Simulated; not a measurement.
# How many bands does the GW gap of Zr2CO2 (MXene monolayer) need?

Wanted: a G0W0 gap for Zr2CO2 (MXene monolayer) that is converged in bands and cutoff, or an estimate of the limit.

Main program and level: unnamed code; G0W0 on PBE, plane waves, PAW; PAW set soft_1.

### Step 1. The structure

The cell holds 5 atoms: 1 C, 2 Zr and 2 O. Cell: a = 3.292 Å, b = 3.292 Å, c = 32.500 Å, α = 90.0°, β = 90.0°, γ = 120.0°. Vacuum lies along c.

The structure was relaxed with PBE-D3(BJ). The runs that relaxed it are not among those shown. The Coulomb interaction is cut off across the vacuum.

### Step 2. 102 empty bands, screening to 28 eV

Now the one-shot GW correction: screening in the RPA, then the self-energy of the levels asked for. This step takes PAW set soft_1 files.

Contents of input.yaml:

```yaml
crystal:
  lattice:
    - [3.2917519878, 0.0, 0.0]
    - [-1.6458759939, 2.8507408444, 0.0]
    - [0.0, 0.0, 32.5]
  atoms:
    - { symbol: C, position: [0.0, 0.0, 0.5] }
    - { symbol: Zr, position: [0.3333333333, 0.6666666667, 0.5429105821] }
    - { symbol: Zr, position: [0.6666666667, 0.3333333333, 0.4570894179] }
    - { symbol: O, position: [0.6666666667, 0.3333333333, 0.5713393751] }
    - { symbol: O, position: [0.3333333333, 0.6666666667, 0.4286606249] }
  periodic: [true, true, false]
kpoints:
  mp_grid: { grid: [6, 6, 1] }
hamiltonian:
  xc: pbe
  pseudopotentials: { kind: paw, paw: { folder: soft_1 } }
scf:
  occupations: { method: fixed }
gw:
  n_empty_bands: 102
  ecut_chi: 28
  qp_bands: [v2, c2]
  qp_kpoints: band_edges
  screening: { model: contour_deformation }
```

Run with:

```sh
$ dft run input.yaml --threads 4 --pin off --max-ram 17510MiB --backend cpu --events-out ev --progress --plain --runs-dir out
```

Numbers of over 12 decimals in the logs are rounded to 6 here.

The log of the run:

```text
Engine: dft, aarch64-unknown-linux-gnu
Pseudopotentials: kind: paw
Pseudopotential: C, paw, valence charge 4, recommended cutoff 420 eV (normal), soft_1/C.paw
Pseudopotential: Zr, paw, valence charge 12, recommended cutoff 420 eV (normal), soft_1/Zr.paw
Pseudopotential: O, paw, valence charge 6, recommended cutoff 420 eV (normal), soft_1/O.paw
Functional definition: PBE
  parameter kappa = 0.804
  parameter beta = 0.066725
  exchange = pbe_x(kappa = kappa, mu = beta*pi^2/3)
  correlation = pbe_c(beta = beta)
Crystal: 5 atoms, lattice volume = 304.978 Å³
Basis set: ecut = 420 eV, 6073 PW (Γ)
Bands: 25, of which v1, the nominal top of the filled ones, is band 20 counted from 1 (19 counted from 0)
Symmetry: 12 space group operations
Space group: P-3m1 (ITA 164), of the structure as read, at distance tolerance 6.7e-5 Å
k-points: 7 of 36
Non-local potential: C, projectors of the file, l = 0: 2, l = 1: 2, l = 2: 1
Non-local potential: Zr, projectors of the file, l = 0: 3, l = 1: 2, l = 2: 2, l = 3: 1
Non-local potential: O, projectors of the file, l = 0: 2, l = 1: 2, l = 2: 1
PAW form: soft (Blöchl's): semilocal exchange-correlation on the pseudo side does not see the compensation charge
PAW one-centre angular grid: C, 110 points (default); XC on 64 Gauss nodes
PAW one-centre angular grid: Zr, 590 points (default); XC on 64 Gauss nodes
PAW one-centre angular grid: O, 110 points (default); XC on 64 Gauss nodes
Initial density: superposition of atomic densities (neutral atoms: chi_scale 0, normalization atom)
Initial wavefunctions: pseudopotential atomic-orbital guess
Functional: x = pbe(κ = 0.804, μ = 0.219515), c = pbe(β = 0.066725)
SCF iter   1: F=—  HF=-9766.247344 eV  |F-HF|=—  |Δ(HF+E_count)|=         —  Δρ=7.99e-2  dr2=2.51e1  ethr=3.10e-3  ⟨swp⟩=7.7  Hψ=1070  notcnv=0  defer=18
preconditioner: auto → Resta (q_TF=auto, 1.945 Å⁻¹)  ε∞=1.5  [insulator: Δε(μ)=3.093 eV  Ē_g=17.386 eV  n_scr=20 (ndim 8)  ℏωp=12.8 eV  f_vac=0.744  ε∞_Penn≈1.5  vacuum switching on, ρ_ref=2.2e-2 e/Å³]
SCF iter   2: F=—  HF=-9761.422285 eV  |F-HF|=—  |Δ(HF+E_count)|=    4.83e0  Δρ=5.59e-2  dr2=8.02e0  ethr=3.10e-3  ⟨swp⟩=5.3  Hψ=624  notcnv=0  defer=17
SCF iter   3: F=—  HF=-9759.749854 eV  |F-HF|=—  |Δ(HF+E_count)|=    1.67e0  Δρ=1.25e-2  dr2=4.66e-1  ethr=3.10e-3  ⟨swp⟩=4.1  Hψ=521  notcnv=0  defer=18
SCF iter   4: F=—  HF=-9759.750639 eV  |F-HF|=—  |Δ(HF+E_count)|=   7.86e-4  Δρ=1.02e-2  dr2=4.19e-1  ethr=1.16e-3  ⟨swp⟩=2.9  Hψ=325  notcnv=0  defer=19
SCF iter   5: F=—  HF=-9759.688541 eV  |F-HF|=—  |Δ(HF+E_count)|=   6.21e-2  Δρ=2.25e-3  dr2=1.47e-2  ethr=1.05e-3  ⟨swp⟩=2.9  Hψ=310  notcnv=0  defer=20
SCF iter   6: F=—  HF=-9759.688227 eV  |F-HF|=—  |Δ(HF+E_count)|=   3.14e-4  Δρ=7.22e-4  dr2=1.23e-3  ethr=3.68e-5  ⟨swp⟩=3.7  Hψ=410  notcnv=0  defer=20
SCF iter   7: F=—  HF=-9759.688485 eV  |F-HF|=—  |Δ(HF+E_count)|=   2.58e-4  Δρ=4.32e-4  dr2=4.34e-4  ethr=3.09e-6  ⟨swp⟩=2.9  Hψ=338  notcnv=0  defer=20
SCF iter   8: F=—  HF=-9759.688416 eV  |F-HF|=—  |Δ(HF+E_count)|=   6.88e-5  Δρ=2.16e-4  dr2=1.07e-4  ethr=1.08e-6  ⟨swp⟩=3.1  Hψ=290  notcnv=0  defer=21
SCF iter   9: F=—  HF=-9759.688397 eV  |F-HF|=—  |Δ(HF+E_count)|=   1.91e-5  Δρ=7.42e-5  dr2=1.31e-5  ethr=2.67e-7  ⟨swp⟩=2.6  Hψ=256  notcnv=0  defer=20
SCF iter  10: F=—  HF=-9759.688394 eV  |F-HF|=—  |Δ(HF+E_count)|=   2.94e-6  Δρ=8.26e-6  dr2=1.82e-7  ethr=3.28e-8  ⟨swp⟩=3.3  Hψ=347  notcnv=0  defer=19
SCF iter  11: F=-9759.688394 eV  HF=-9759.688394 eV  |F-HF|=2.13e-9  |Δ(HF+E_count)|=   2.20e-8  Δρ=1.47e-6  dr2=3.30e-9  ethr=2.50e-10  ⟨swp⟩=17.7  Hψ=1089  notcnv=0
SCF 1 converged in 11 iterations: F = -9759.688394 eV  dr2 = 3.30e-9
  greatest PAW one-centre occupation: 0.997 electrons in one spin orbital (limit 2), on the Zr atom at site 2 (counted from 0), in its partial waves of l = 0
NSCF: frozen V_eff on 7 k-points
G₀W₀ screening: q 1/7
[... further progress lines ...]
SCF converged after 11 iterations
Free energy (F): -9759.688394 eV
Harris-Foulkes:  -9759.688394 eV  (|F-HF|=2.13e-9)
Internal energy: -9759.688394 eV  (E = F + TS)
E sigma→0 (E₀):  -9759.688394 eV
Fermi energy:    -5.356392 eV
--- Per-component energies (eV) ---
  E_band       = -883.824417
  E_kinetic    = 1057.156074
  E_local      = -96467.476962  (includes V_loc(G=0)·N_el)
  E_nonlocal   = 272.588922
  E_hartree    = 47572.430685
  E_xc         = -502.682526
  E_vxc        = -610.199889  (∫ρ·V_xc dr)
  E_paw        = -6351.314605  (= ΣΔE_a)
  E_vpaw       = -280.750974  (= ΣTr[D̂ρ^β])
  E_aug_tail   = 0.001509  (compensation charges beyond the density's cutoff)
  E_ewald      = 44659.608509
  E_smearing   = -0.000000  (= −TS)
  E_closure    = 0.000000  (closes the sum)
  Σ components = -9759.688394   (vs F -9759.688394, Δ=0.00e0)
--- Band table (eV; the first three rows and the last of 7) ---
  k-point 0: bands = [... 16 lower, -9.5323, -6.5507, -5.3564, -5.3564, -3.5006, -3.5006, -3.0776, -2.0809, ... 1 higher]
  k-point 1: bands = [... 16 lower, -9.1820, -6.8936, -6.2665, -6.0468, -3.8296, -2.6501, -2.5313, -1.7891, ... 1 higher]
  k-point 2: bands = [... 16 lower, -9.1203, -7.8483, -6.6981, -6.4427, -4.2349, -2.0634, -1.8077, -1.3144, ... 1 higher]
  k-point 6: bands = [... 16 lower, -9.0016, -7.6388, -7.6156, -7.6156, -3.1962, -2.2683, -2.2683, -1.4477, ... 1 higher]
--- G₀W₀: contour deformation, 7 samples at zero and on the imaginary axis and 2 off it, 36 q-points, 102 empty bands' worth ---
  eigenvalues of the whole cell's RPA ε∞ on this k-mesh (on a slab, of 1 + 4πα/V) = 1.1673, 3.8022, 3.8022; static W/v taken at q = 0 is 0.469458
  bands read: the sum over 122 bands ends inside a degenerate multiplet in 1 slot, whose members it reads at an even weight; the widest, k=0: bands 122 to 123 (counted from 1) at 1/2 each
  gw.qp_kpoints: band_edges: 5 of 7 stored k-points solved, in 1 pass; an edge of the gap read off the rows below is read off those points alone
    valence top: of the k-points left out ik 4 came nearest to being solved in a further pass, in band 20 (counted from 1, as in the quasiparticle table): it holds the edge there only if its correction is more favourable than any solved in that band by at least 1.135 eV; those differ by 0.341 eV
    conduction bottom: of the k-points left out ik 4 came nearest to being solved in a further pass, in band 21 (counted from 1, as in the quasiparticle table): it holds the edge there only if its correction is more favourable than any solved in that band by at least 0.727 eV; those differ by 0.294 eV
  `?` marks the rows in doubt; gw_qp.tsv's column doubts and the gw_qp event give each row's grounds
    ik  band        ε_KS         Σx   Σc(E_QP)       V_xc       Z   E_QP_lin       E_QP  E_QP is
     0    19     -5.3564   -18.7007     2.2167   -16.8506  0.7395    -4.9935    -4.9899  root
     0    20     -5.3564   -18.7007     2.2167   -16.8506  0.7395    -4.9935    -4.9899  root
     0    21     -3.5006   -11.0418    -4.3340   -16.7041  0.7428    -2.0726    -2.1722  root
     0    22     -3.5006   -11.0418    -4.3340   -16.7041  0.7428    -2.0726    -2.1722  root
     1    19     -6.2665   -20.0608     3.0207   -17.1292  0.7292    -6.1777    -6.1774  root
     1    20     -6.0468   -17.8784     2.0326   -16.1985  0.7351    -5.6978    -5.6942  root
     1    21     -3.8296   -11.2432    -3.9045   -16.3405  0.7455    -2.5642    -2.6369  root
     1    22     -2.6501   -11.4980    -4.5329   -17.3761  0.7279    -1.1863    -1.3050  root ?
     2    19     -6.6981   -19.5138     2.9382   -16.7205  0.7253    -6.5540    -6.5533  root
     2    20     -6.4427   -18.1939     2.3748   -16.1202  0.7304    -6.1443    -6.1416  root
     2    21     -4.2349   -12.1667    -3.3347   -16.5828  0.7458    -3.1011    -3.1535  root
     2    22     -2.0634   -10.9017    -4.8814   -17.1235  0.7212    -0.6278    -0.7230  root
     3    19     -6.6970   -19.8592     3.0928   -16.8901  0.7248    -6.5739    -6.5733  root
     3    20     -6.3670   -18.7924     2.5824   -16.4770  0.7308    -6.1021    -6.1000  root
     3    21     -4.4139   -12.4568    -3.1482   -16.6391  0.7461    -3.3340    -3.3797  root
     3    22     -2.1821   -10.9382    -4.8936   -17.1564  0.7196    -0.7639    -0.8576  root
     6    19     -7.6156   -20.7173     3.4914   -17.2512  0.7076    -7.5903    -7.5902  root
     6    20     -7.6156   -20.7173     3.4914   -17.2512  0.7076    -7.5903    -7.5902  root
     6    21     -3.1962   -11.3950    -4.4108   -17.1034  0.7384    -1.7973    -1.8986  root ?
     6    22     -2.2683   -10.3472    -4.8599   -16.5344  0.7254    -0.8285    -0.9411  root ?
```

The job ended after 17 s (4 threads of Arm Neoverse V1, shared host; peak memory 0.75 GiB).

This step gave:

```
bands summed                                 : 122
plane waves in the screening matrix          : 131
q-points in the mesh                         : 36
G0W0 gap on the mesh                         : 1.610 eV
k of the valence top                         : 0, 0, 0
k of the conduction bottom                   : 0, -0.5, 0
starting gap on the mesh                     : 0.9425 eV
Z at the valence top                         : 0.7395
Z at the conduction bottom                   : 0.7461
least direct G0W0 gap on the computed points : 2.720 eV
```

The gap on the mesh goes from 0.94 eV to 1.61 eV, a correction of +0.67 eV. Between the two edge states, bare exchange in place of the xc potential would open the gap by 6.03 eV, and correlation takes back 5.36 eV.

### Step 3. 244 empty bands, screening to 50 eV

Bands and screening cutoff are moved together, since each hides the error of the other.

Changes to input.yaml since step 2:

```diff
@@ -19,5 +19,6 @@
   occupations: { method: fixed }
+  convergence: { dr2_threshold: 1.0e-10 }
 gw:
-  n_empty_bands: 102
-  ecut_chi: 28
+  n_empty_bands: 244
+  ecut_chi: 50.0
   qp_bands: [v2, c2]
```

The log of the run:

```text
[...]
Crystal: 5 atoms, lattice volume = 304.978 Å³
Basis set: ecut = 420 eV, 6073 PW (Γ)
Bands: 25, of which v1, the nominal top of the filled ones, is band 20 counted from 1 (19 counted from 0)
[... 1 set-up line as in the run before ...]
[...]
k-points: 7 of 36
[...]
SCF iter   1: F=—  HF=-9766.247344 eV  |F-HF|=—  |Δ(HF+E_count)|=         —  Δρ=7.99e-2  dr2=2.51e1  ethr=3.10e-3  ⟨swp⟩=7.7  Hψ=1070  notcnv=0  defer=18
[...]
SCF iter  14: F=-9759.688394 eV  HF=-9759.688394 eV  |F-HF|=9.09e-12  |Δ(HF+E_count)|=  9.82e-11  Δρ=7.35e-8  dr2=3.36e-11  ethr=1.00e-12  ⟨swp⟩=3.3  Hψ=374  notcnv=0
SCF 1 converged in 14 iterations: F = -9759.688394 eV  dr2 = 3.36e-11
[...]
NSCF: frozen V_eff on 7 k-points
G₀W₀ screening: q 1/7
[... further progress lines ...]
SCF converged after 14 iterations
Free energy (F): -9759.688394 eV
[...]
Internal energy: -9759.688394 eV  (E = F + TS)
E sigma→0 (E₀):  -9759.688394 eV
Fermi energy:    -5.356355 eV
[...]
--- Band table (eV; the first three rows and the last of 7) ---
  k-point 0: bands = [... 16 lower, -9.5323, -6.5507, -5.3564, -5.3564, -3.5005, -3.5005, -3.0776, -2.0809, ... 1 higher]
  k-point 1: bands = [... 16 lower, -9.1820, -6.8935, -6.2665, -6.0468, -3.8296, -2.6501, -2.5313, -1.7891, ... 1 higher]
  k-point 2: bands = [... 16 lower, -9.1202, -7.8483, -6.6981, -6.4426, -4.2349, -2.0634, -1.8076, -1.3144, ... 1 higher]
  k-point 6: bands = [... 16 lower, -9.0015, -7.6388, -7.6156, -7.6156, -3.1962, -2.2683, -2.2683, -1.4476, ... 1 higher]
[...]
0    19     -5.3564   -18.7007     2.0021   -16.8506  0.7284    -5.2051    -5.2044  root
     0    20     -5.3564   -18.7007     2.0021   -16.8506  0.7284    -5.2051    -5.2044  root
     0    21     -3.5005   -11.0418    -4.6351   -16.7041  0.7369    -2.4224    -2.4733  root
     0    22     -3.5005   -11.0418    -4.6351   -16.7041  0.7369    -2.4224    -2.4733  root
     1    19     -6.2665   -20.0608     2.8993   -17.1291  0.7183    -6.2988    -6.2988  root
     1    20     -6.0468   -17.8784     1.7770   -16.1984  0.7257    -5.9500    -5.9497  root
     1    21     -3.8296   -11.2432    -4.1528   -16.3405  0.7385    -2.8444    -2.8852  root
     1    22     -2.6501   -11.4980    -4.8138   -17.3761  0.7216    -1.5233    -1.5858  root
[...]
6    19     -7.6156   -20.7173     3.3857   -17.2512  0.6967    -7.6962    -7.6960  root
     6    20     -7.6156   -20.7173     3.3857   -17.2512  0.6967    -7.6962    -7.6960  root
     6    21     -3.1962   -11.3950    -4.6519   -17.1034  0.7309    -2.0812    -2.1397  root
     6    22     -2.2683   -10.3472    -5.1603   -16.5343  0.7198    -1.1834    -1.2413  root
```

It took 43 s on 4 threads; peak memory 1.4 GiB; 2.7 min of CPU time.

Numbers from this step:

```
bands summed                                 : 264
plane waves in the screening matrix          : 211
q-points in the mesh                         : 36
G0W0 gap on the mesh                         : 1.660 eV
k of the valence top                         : 0, 0, 0
k of the conduction bottom                   : 0, -0.5, 0
starting gap on the mesh                     : 0.9425 eV
Z at the valence top                         : 0.7284
Z at the conduction bottom                   : 0.7377
least direct G0W0 gap on the computed points : 2.731 eV
```

Against the run with 6×6×1 mesh, 102 empty bands, screening to 28 eV, PAW set soft_1 files, the gap moves by +0.05 eV.

### Step 4. The runs together

Times are wall times on 4 threads of Arm Neoverse V1, shared host, good to a factor of about two.

| mesh | files | frequency | bands summed | cutoff (eV) | start (eV) | G0W0 (eV) | time | host memory (GiB) |
| --- | --- | --- | --- | --- | --- | --- | --- | --- |
| 6×6×1 | PAW set soft_1 | contour deformation | 122 | 28 | 0.943 | 1.610 | 17 s | 0.75 |
| 6×6×1 | PAW set soft_1 | contour deformation | 264 | 50 | 0.943 | 1.660 | 43 s | 1.4 |

The parts of the quasiparticle energy at the two band edges (eV; QP = start + Σx + Σc − Vxc):

| run | edge | start | Σx | Σc | Vxc | Z | QP |
| --- | --- | --- | --- | --- | --- | --- | --- |
| 122 bands | valence top | -5.36 | -18.70 | 2.22 | -16.85 | 0.74 | -4.99 |
| 122 bands | conduction bottom | -4.41 | -12.46 | -3.15 | -16.64 | 0.75 | -3.38 |
| 264 bands | valence top | -5.36 | -18.70 | 2.00 | -16.85 | 0.73 | -5.20 |
| 264 bands | conduction bottom | -4.41 | -12.46 | -3.31 | -16.64 | 0.74 | -3.54 |

### Step 5. Outcome

* 122 bands, 28 eV: 1.610 eV
* 264 bands, 50 eV: 1.660 eV
* estimated limit in bands and cutoff: 1.70 eV
* mesh and start: 6×6×1, PBE

A line in one over the bands through the two rungs gives 1.70 eV, +0.04 eV from the top rung; with two points alone it is an unchecked estimate. The rungs stand 0.09 eV (122 bands) and 0.04 eV (264 bands) from it. From 122 to 264 bands the gap moves by +0.05 eV while the time grows 2.5-fold. Σc changes by −0.21 eV at the valence top and −0.16 eV at the conduction bottom, so the levels themselves move more than the gap between them. The mesh in the plane is coarse for a sheet; gap and any exciton binding can still move on denser ones. The many-body steps are scalar-relativistic: spin-orbit coupling is not in them.

[Paths, hosts, dates, memory and timing lines, banners, echoed tables and standing remarks are left out of the program output.]

[Logs are printed without paths, hosts, clocks, repeated set-up lines and the standing remarks that a program may print on its own settings, such as how far it seeks lower states.]

[Runs of the session that timed out or met a known fault of the program may be left out.]

[Cells called generated may have been cut or substituted from an entry of the Crystallography Open Database or the Materials Project.]

[Hosts, paths, dates, database ids (printed as entryN), source tags and the programs' standing remarks are cut or masked in the printed files.]
